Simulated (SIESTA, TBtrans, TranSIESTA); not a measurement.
# Transport through 1 layer of Au in Nb(100), on the host's in-plane sites, first of a series, part 4 of 4

How does the conductance change along a series of junctions, the first being 1 layer of Au in Nb(100), on the host's in-plane sites? The current runs along the third cell vector; the first and last atoms are layers of the leads.

SIESTA 5.4.2, TranSIESTA 5.4.2 and TBtrans 5.4.2; PBE, numerical atomic orbitals (DZP), PseudoDojo norm-conserving files converted to PSML; Green functions with half-infinite leads (the session's first sound run).

So far, conductance (G₀): step 4 (transmission at zero bias, 14 atoms, case layers 1) 1.23; step 6 (2 layers of Au in Nb(100), on the host's in-plane sites, case …) 0.961; step 8 (16 atoms, case layers 3) 0.847; step 10 (16 atoms, case layers 4) 0.735; step 12 (18 atoms, case layers 5) 0.730.

## (14) T(E) at 0 V, 18 atoms, case layers 6

This step: PBE, numerical atomic orbitals (DZP), PseudoDojo norm-conserving files converted to PSML; open system by non-equilibrium Green functions (TBtrans 5.4.2).

Input file TBT.fdf:

```
TS.Voltage 0 eV
%block TBT.k
  16 0 0 0.0
  0 16 0 0.0
  0 0 1 0.0
%endblock TBT.k
%block TBT.Contour.line
  from -1.02 eV to 1.02 eV
  delta 0.04 eV
  method mid-rule
%endblock TBT.Contour.line
TBT.T.Bulk true
TBT.DOS.Gf true
TBT.T.Eig 0
TBT.Elecs.Eta 0.0001 eV
%include DEV.fdf
```

Run with:

```sh
OMP_NUM_THREADS=1 mpirun -n 4 tbtrans TBT.fdf > s5.tbt0.out
```

The program printed:

```text
[set-up: chosen lines alone; mixer, timer, moment and ruler lines and repeats of a warning are left out throughout]
                           *  WELCOME TO TBtrans  *
reinit: Reading from file TBT.fdf
reinit: System Label: DEV
tbt: Number of transport k-points = 130
tbt: Electronic temperature (reference)             =  300.0000 K
tbt: No applied bias
tbt:           >> Electrodes <<
tbt: >> Left
tbt:   Chemical shift                               =    0.000000 eV
tbt:   Electronic temperature                       =  300.000000 K
[...]
tbt:   Electronic temperature                       =  300.000000 K
tbt:   Electrode self-energy imaginary Eta          =  0.1000E-03 eV
ts:              >> TBtrans contour <<
 Left principal cell is perfect!
 Right principal cell is perfect!
Region (10): [A]-device
  [ 5 -- 14 ]
  [ 1 -- 4 ]
  [ 5 -- 8 ]
  [ 15 -- 18 ]
  [ 11 -- 14 ]
Region (3): [TRI] device region
tbt: [memory] sum of electrode and sparse: 8.902 MB
tbt: Estimated file size of DEV.TBT.nc: 8.734 MB
[...]
Currents (ensure entire Fermi function window):
Left -> Right, V [V] / I [A]:  0.00000     V /  0.00000     A
Left -> Right, V [V] / P [W]:  0.00000     V /  0.00000     W
```

The job ended after 92 s (4 MPI ranks of Arm Neoverse V1, shared host; peak memory 0.21 GiB).

One spin. Table of transmission by energy, zero at the Fermi level:

energy (eV), transmission and a bar from the least value:
```
   -1.000      0.386 ########
   -0.960      0.379 #######
   -0.880      0.380 #######
   -0.840      0.406 #########
   -0.800      0.427 ##########
   -0.720      0.468 ############
   -0.680      0.433 ##########
   -0.640      0.478 #############
   -0.560      0.455 ###########
   -0.520      0.489 #############
   -0.440      0.547 #################
   -0.400      0.626 #####################
   -0.360      0.600 ####################
   -0.280      0.660 #######################
   -0.240      0.750 ############################
   -0.200      0.753 ############################
   -0.160      0.780 ##############################
   -0.120      0.761 #############################
   -0.080      0.765 #############################
   -0.040      0.744 ############################
    0.000      0.718 ##########################
    0.040      0.708 ##########################
    0.080      0.711 ##########################
    0.120      0.679 ########################
    0.200      0.619 #####################
    0.240      0.610 ####################
    0.280      0.612 ####################
    0.360      0.562 ##################
    0.400      0.564 ##################
    0.440      0.570 ##################
    0.520      0.469 ############
    0.560      0.438 ##########
    0.640      0.382 #######
    0.680      0.373 #######
    0.720      0.362 ######
    0.800      0.370 #######
    0.840      0.384 #######
    0.880      0.338 #####
    0.960      0.271 #
    1.000      0.254
```

The conductance is 0.724 G0, 0.59 times that of the case layers 1. Per area that is a resistance of 0.00196 Ω µm², or 1.45 fΩ m² once the contact resistance of the lead's 2.759 channels (thermal mean) is taken off.

## (15) Side by side

The series side by side:

| case | conductance (G₀) |
| --- | --- |
| layers 1 | 1.227 |
| layers 2 | 0.9613 |
| layers 3 | 0.8469 |
| layers 4 | 0.7346 |
| layers 5 | 0.7297 |
| layers 6 | 0.7245 |

The runs together. Transmission against energy, zero at the Fermi level:

| energy (eV) | layers 1 | layers 2 | layers 3 | layers 4 | layers 5 | layers 6 |
| --- | --- | --- | --- | --- | --- | --- |
| -1.000 | 0.587 | 0.523 | 0.381 | 0.461 | 0.432 | 0.386 |
| -0.920 | 0.611 | 0.501 | 0.385 | 0.400 | 0.437 | 0.391 |
| -0.800 | 0.624 | 0.510 | 0.396 | 0.366 | 0.443 | 0.427 |
| -0.680 | 0.621 | 0.594 | 0.470 | 0.442 | 0.460 | 0.433 |
| -0.600 | 0.645 | 0.585 | 0.501 | 0.552 | 0.451 | 0.489 |
| -0.520 | 0.775 | 0.553 | 0.462 | 0.503 | 0.457 | 0.489 |
| -0.400 | 0.981 | 0.745 | 0.550 | 0.648 | 0.540 | 0.626 |
| -0.280 | 1.14 | 0.891 | 0.701 | 0.692 | 0.663 | 0.660 |
| -0.200 | 1.25 | 1.02 | 0.798 | 0.788 | 0.759 | 0.753 |
| -0.120 | 1.29 | 1.02 | 0.831 | 0.775 | 0.778 | 0.761 |
| 0.000 | 1.22 | 0.955 | 0.833 | 0.715 | 0.719 | 0.718 |
| 0.120 | 1.16 | 0.908 | 0.822 | 0.740 | 0.673 | 0.679 |
| 0.200 | 1.05 | 0.823 | 0.837 | 0.711 | 0.662 | 0.619 |
| 0.280 | 0.906 | 0.676 | 0.818 | 0.643 | 0.610 | 0.612 |
| 0.400 | 0.713 | 0.509 | 0.625 | 0.584 | 0.629 | 0.564 |
| 0.520 | 0.623 | 0.452 | 0.523 | 0.441 | 0.441 | 0.469 |
| 0.600 | 0.520 | 0.463 | 0.478 | 0.410 | 0.338 | 0.413 |
| 0.680 | 0.568 | 0.447 | 0.446 | 0.412 | 0.296 | 0.373 |
| 0.800 | 0.532 | 0.488 | 0.341 | 0.471 | 0.301 | 0.370 |
| 0.920 | 0.520 | 0.436 | 0.309 | 0.471 | 0.325 | 0.293 |
| 1.000 | 0.456 | 0.390 | 0.251 | 0.391 | 0.328 | 0.254 |

## (16) Trend over the series

This step: conductance over a series of junctions (SIESTA post-processed).

The members are gathered to read the trend.

The conductance by layers:

| layers | conductance (G0 = 2e²/h, a cell) |
| --- | --- |
| 1.00 | 1.23 |
| 2.00 | 0.961 |
| 3.00 | 0.847 |
| 4.00 | 0.735 |
| 5.00 | 0.730 |
| 6.00 | 0.724 |

## (17) Summary of results

```yaml
conductance_layers_1: 1.23 G₀
conductance_layers_6: 0.724 G₀
```

The conductance goes from 1.23 to 0.724 G0 as the number of layers goes from 1 to 6, falling at every step. In the case layers 1 the junction passes 44 % of what the lead's channels allow. The geometry stands as built, unrelaxed; at zero bias the first case bears forces up to 0.96 eV/Å on atoms away from the electrode layers. The transverse mesh and the energy step were not refined, so the conductance is not shown to be converged. TranSIESTA warns that the electrodes have fewer than the 20 k-points along the current that it recommends. The film keeps the host's in-plane lattice and layer stacking, a strained phase that need not be stable. On a (100) face fcc and bcc stackings are joined by the ratio c/a, 1 for bcc and 1.41 for fcc; the thickest film has 0.99. Spin-orbit coupling is left out. Of the session's 22 records, 8 are not shown: repeated electrode runs and relaxations, cycles of the same form as earlier ones, some side tests of settings, or summaries that rest on unsound runs.

[Logs are printed without paths, hosts, clocks, repeated set-up lines and the standing remarks that a program may print on its own settings, such as how far it seeks lower states.]

[Hosts, paths, dates, database ids (printed as entryN), source tags and the programs' standing remarks are cut or masked in the printed files.]

[The hand estimate by Mott's formula is printed only where it lies within 25 % of the full integral.]
